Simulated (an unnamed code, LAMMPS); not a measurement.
# Relaxing amorphous 30In2O3-33ZnO-37SnO2 (mol %) (98 atoms), part 2 of 3

Aim: bring amorphous 30In2O3-33ZnO-37SnO2 (mol %) (98 atoms) to a nearby minimum of the energy and see what moves.

unnamed code; Kohn-Sham DFT, PBE, PAW (set soft_2), plane waves.

The cell: 18 In, 10 Zn, 11 Sn and 59 O. The quench rate of 100 K/ps is orders of magnitude faster than experiment. The starting topology of bonds comes from the classical model. Only the Γ point is sampled, in a cell whose shortest periodic width is 11 Å.

So far. Step 3 (Single point at the start): Neighbours are counted within 2.73 Å (O-In), 2.48 Å (O-Sn), 2.50 Å (O-Zn).

## (4) Relaxation

With the cell held, the atoms are moved downhill towards a nearby minimum.

File input.yaml:

```yaml
crystal:
  lattice:
    - [10.94262, 0.0, 0.0]
    - [0.0, 10.94262, 0.0]
    - [0.0, 0.0, 10.94262]
  atoms:
    [... the 98 atom lines of step 3 ...]
kpoints:
  mp_grid: { grid: [1, 1, 1] }
hamiltonian:
  xc: pbe
scf:
  occupations: { method: gaussian, width: 0.05 }
output:
  forces: true
relax:
  f_tol: 0.05
  max_steps: 120
```

Run with:

```console
$ dft run input.yaml --threads 4 --pin off --max-ram 8192MiB --backend cpu --events-out ev --progress --plain --runs-dir out
```

Numbers of over 12 decimals in the logs are rounded to 6 here.

Log:

```text
[...]
Crystal: 98 atoms, lattice volume = 1310.280 Å³
Basis set: ecut = 420 eV, 25677 PW (Γ), exchange–correlation on 150×150×150 points (8 copies of the dense FFT grid, shifted against one another)
Bands: 529, of which v1, the nominal top of the filled ones, is band 431 counted from 1 (430 counted from 0)
Symmetry: 1 space group operations
[...]
k-points: 1
[...]
SCF iter   1: F=—  HF=-233686.209726 eV  |F-HF|=—  |Δ(HF+E_count)|=         —  Δρ=2.57e-3  dr2=7.54e-2  ethr=1.77e-3  ⟨swp⟩=6.0  Hψ=2194  notcnv=0  defer=3
[...]
SCF iter   7: F=-233686.214252 eV  HF=-233686.214248 eV  |F-HF|=3.76e-6  |Δ(HF+E_count)|=   6.06e-6  Δρ=2.40e-5  dr2=8.25e-6  ethr=7.25e-9  ⟨swp⟩=4.0  Hψ=1376  notcnv=0
SCF 1 converged in 7 iterations: F = -233686.214252 eV  dr2 = 8.25e-6
[...]
relax step   1: F+E_penalty+E_count = -233686.21425193 eV  Δ(F+E_penalty+E_count) = +0.000e0 eV  max|allowed force component| = 8.965e-1 eV/Å  Δτ_max = 0.0000 Å  (7 SCF iters, dr2 threshold 6.25e-5 eV, accepted)
[...]
relax step   2: F+E_penalty+E_count = -233687.48432884 eV  Δ(F+E_penalty+E_count) = -1.270e0 eV  max|allowed force component| = 4.099e-1 eV/Å  Δτ_max = 0.1305 Å  (8 SCF iters, dr2 threshold 5.02e-5 eV, accepted)
[...]
relax step   3: F+E_penalty+E_count = -233687.76090240 eV  Δ(F+E_penalty+E_count) = -2.766e-1 eV  max|allowed force component| = 2.924e-1 eV/Å  Δτ_max = 0.0638 Å  (7 SCF iters, dr2 threshold 1.05e-5 eV, accepted)
relax step   4: F+E_penalty+E_count = -233688.01187554 eV  Δ(F+E_penalty+E_count) = -2.510e-1 eV  max|allowed force component| = 2.323e-1 eV/Å  Δτ_max = 0.2000 Å  (9 SCF iters, dr2 threshold 1.79e-5 eV, accepted)
relax step   5: F+E_penalty+E_count = -233688.08756770 eV  Δ(F+E_penalty+E_count) = -7.569e-2 eV  max|allowed force component| = 1.165e-1 eV/Å  Δτ_max = 0.2000 Å  (7 SCF iters, dr2 threshold 2.75e-5 eV, accepted)
relax step   6: F+E_penalty+E_count = -233688.11148241 eV  Δ(F+E_penalty+E_count) = -2.391e-2 eV  max|allowed force component| = 5.756e-2 eV/Å  Δτ_max = 0.0723 Å  (8 SCF iters, dr2 threshold 3.42e-6 eV, accepted)
[...]
relax step   7: F+E_penalty+E_count = -233688.11612469 eV  Δ(F+E_penalty+E_count) = -4.642e-3 eV  max|allowed force component| = 2.872e-2 eV/Å  Δτ_max = 0.0349 Å  (9 SCF iters, accepted)
SCF converged after 9 iterations
Free energy (F): -233688.116125 eV
[...]
Internal energy: -233688.116125 eV  (E = F + TS)
E sigma→0 (E₀):  -233688.116125 eV
Fermi energy:    8.109188 eV
[...]
--- Forces (eV/Å), atoms counted from 1 ---
  atom   1  In     0.00104026    -0.00686631    -0.00182147
  atom   2  In    -0.00012129    -0.00513737     0.00489612
  atom   3  In     0.00058280     0.00276872     0.00499024
  atom   4  In     0.01401139     0.02455879     0.00047217
  atom   5  In     0.00387384     0.01411080     0.00086122
  atom   6  In    -0.00142725    -0.00869979     0.00784550
  atom   7  In    -0.00066835    -0.02034572    -0.00755622
  atom   8  In    -0.00053863     0.02151250    -0.00038330
  atom   9  In     0.00065780     0.00237734     0.00317683
  atom  10  In    -0.00279083     0.00304396     0.00296842
  atom  11  In     0.00173777    -0.00947013     0.00730410
  atom  12  In     0.00689550    -0.00145871    -0.00652739
  atom  13  In     0.00847043    -0.00308734     0.00996775
  atom  14  In    -0.00670650    -0.00590039     0.00231419
[...]
atom  97  O     -0.00069132    -0.01454482    -0.00181599
  atom  98  O     -0.00108348    -0.00000027     0.00265083
  max |Σ_I F_I| component: 4.11e-5 eV/Å
--- Relaxed structure (7 steps of the walk, 7 accepted, 0 SCFs on fresh bases) ---
  F+E_penalty+E_count = -233688.11612469 eV   max|allowed force component| = 2.872e-2 eV/Å
  atoms:
    - { symbol: In, position: [0.179845, -0.00614425, 0.200757] }
    - { symbol: In, position: [0.250349, 0.091029, 0.860043] }
    - { symbol: In, position: [0.709229, 0.186485, 0.529904] }
    - { symbol: In, position: [0.772005, 0.301705, 0.011733] }
[...]
- { symbol: O, position: [0.761010, 0.693747, 0.193200] }
```

Elapsed: 1.8 min, on 4 threads of Arm Neoverse V2, shared host; peak memory 2.1 GiB.

Relaxation path:

```
step  energy less that of the first step (eV)  largest force component (eV/Å)
   1                                   0.0000                          0.8965
   2                                  -1.2701                          0.4099
   3                                  -1.5467                          0.2924
   4                                  -1.7976                          0.2323
   5                                  -1.8733                          0.1165
   6                                  -1.8972                          0.0576
   7                                  -1.9019                          0.0287
```

The atoms that moved most (Å):

```csv
atom,dx,dy,dz,length
In17,0.127,-0.450,-0.150,0.491
Zn20,-0.215,0.176,-0.186,0.334
O98,0.247,0.134,-0.163,0.325
Zn28,-0.045,-0.168,0.253,0.307
O48,0.042,0.213,-0.209,0.301
O92,0.184,0.197,0.102,0.288
O65,-0.046,-0.242,0.124,0.276
O86,-0.061,-0.152,0.176,0.241
```

The relaxation changed the energy by -19.4 meV/atom, and atoms moved by 0.15 Å r.m.s., 0.49 Å at most.

## (5) Local order after relaxation

Bonds before and after, by the cutoffs listed below:

```
pair  bonds before  bonds after  mean before (Å)  mean after (Å)  spread before (Å)  spread after (Å)
O-In           100          102            2.179           2.209              0.105             0.101
O-Sn            64           64            2.118           2.112              0.116             0.084
O-Zn            43           45            2.074           2.073              0.101             0.134
```

Density 6.30 g/cm³, 13.37 Å³ an atom.

Pair distribution functions g(r), in bins of 0.2 Å:

```
r (Å)  total   O-O  O-In  O-Sn  O-Zn  In-In  In-Sn
 1.80   0.06  0.00  0.00  0.00  0.51   0.00   0.00
 2.00   1.82  0.00  1.03  6.11  6.18   0.00   0.00
 2.20   2.67  0.00  7.81  5.00  2.22   0.00   0.00
 2.40   0.42  0.00  1.41  0.42  0.46   0.00   0.00
 2.60   0.34  0.76  0.07  0.00  0.38   0.00   0.00
 2.80   0.87  2.21  0.06  0.00  0.33   0.00   0.00
 3.00   1.08  2.44  0.21  0.00  0.29   0.34   0.29
 3.20   1.34  2.16  0.24  0.16  0.52   2.50   2.01
 3.40   1.08  1.48  0.21  0.00  0.45   2.27   2.72
 3.60   0.88  0.84  0.53  0.60  1.01   1.73   1.59
 3.80   1.00  0.55  0.92  1.23  1.04   1.82   2.19
 4.00   1.13  0.63  1.31  1.70  1.27   2.21   1.65
 4.20   0.98  0.97  1.33  1.00  0.94   0.90   1.04
 4.40   0.87  0.74  1.04  1.13  1.09   0.51   0.40
 4.60   0.98  0.50  1.72  1.71  1.26   0.30   0.00
 4.80   0.99  0.48  1.45  1.59  1.80   0.28   0.69
 5.00   1.04  0.84  1.38  1.29  1.10   0.26   0.63
 5.20   1.06  1.21  1.02  1.07  1.25   0.60   0.69
 5.40   0.94  1.27  0.90  0.43  0.79   0.77   1.27
```

Bonds by pair of elements; cutoffs follow the first minimum of g(r), held within bounds set by covalent radii, and pairs that aren't listed don't count as bonded:

```
pair A-B  cutoff (Å)  bonds  mean length (Å)  spread (Å)  shortest (Å)  B about A  A about B
    O-In        2.73    102             2.21       0.101          2.01       1.73       5.67
    O-Sn        2.73     64             2.11       0.084          1.98       1.08       5.82
    O-Zn         2.5     45             2.07       0.134          1.85      0.763        4.5
```

How many atoms have how many bonded neighbours:

| element | mean | 3 | 4 | 5 | 6 |
| --- | --- | --- | --- | --- | --- |
| In | 5.67 | 0 | 0 | 6 | 12 |
| O | 3.58 | 26 | 32 | 1 | 0 |
| Sn | 5.82 | 0 | 0 | 2 | 9 |
| Zn | 4.5 | 0 | 6 | 3 | 1 |

Bond angles (no mean is given where the spread exceeds 20°):

```csv
angle,count,mean (°),spread (°)
O-In-O,240,-,-
O-Sn-O,155,-,-
O-Zn-O,81,-,-
In-O-Sn,77,114,18.2
In-O-In,67,109,17.8
```

Bond length by coordination (bonds to H left out):

```
element  coordination  atoms  mean bond length (Å)
     In             5      6                  2.16
     In             6     12                  2.23
      O             3     26                  2.10
      O             4     32                  2.18
      O             5      1                  2.25
     Sn             5      2                  2.05
     Sn             6      9                  2.12
     Zn             4      6                  2.02
     Zn             5      3                  2.12
     Zn             6      1                  2.19
```

Rings of the network by King's shortest-path rule, up to 12 atoms, one path for each pair of neighbours; H, halogens, alkali and alkaline-earth atoms are left out, and the last column divides by all other atoms, bonded or not:

```csv
ring size (atoms),rings,per network atom
4,71,0.724
6,177,1.81
8,80,0.816
10,1,0.01
```

For some of the pairs, g(r) has its first main peak near 3.0 Å (O-O), 2.2 Å (O-In), 2.1 Å (O-Sn), 2.0 Å (O-Zn), 3.3 Å (In-In) and 3.3 Å (In-Sn). Counting bonds as in the table, 67 % of In atoms have 6, 54 % of O atoms have 4, 82 % of Sn atoms have 6 and 60 % of Zn atoms have 4 bonded neighbours. Rings of 6 atoms are the most common (54 % of those counted); sizes run from 4 to 10.

(Part 2 of 3 ends here.)

[Logs are printed without paths, hosts, clocks, repeated set-up lines and the standing remarks that a program may print on its own settings, such as how far it seeks lower states.]

[Hosts, paths, dates, database ids (printed as entryN), source tags and the programs' standing remarks are cut or masked in the printed files.]
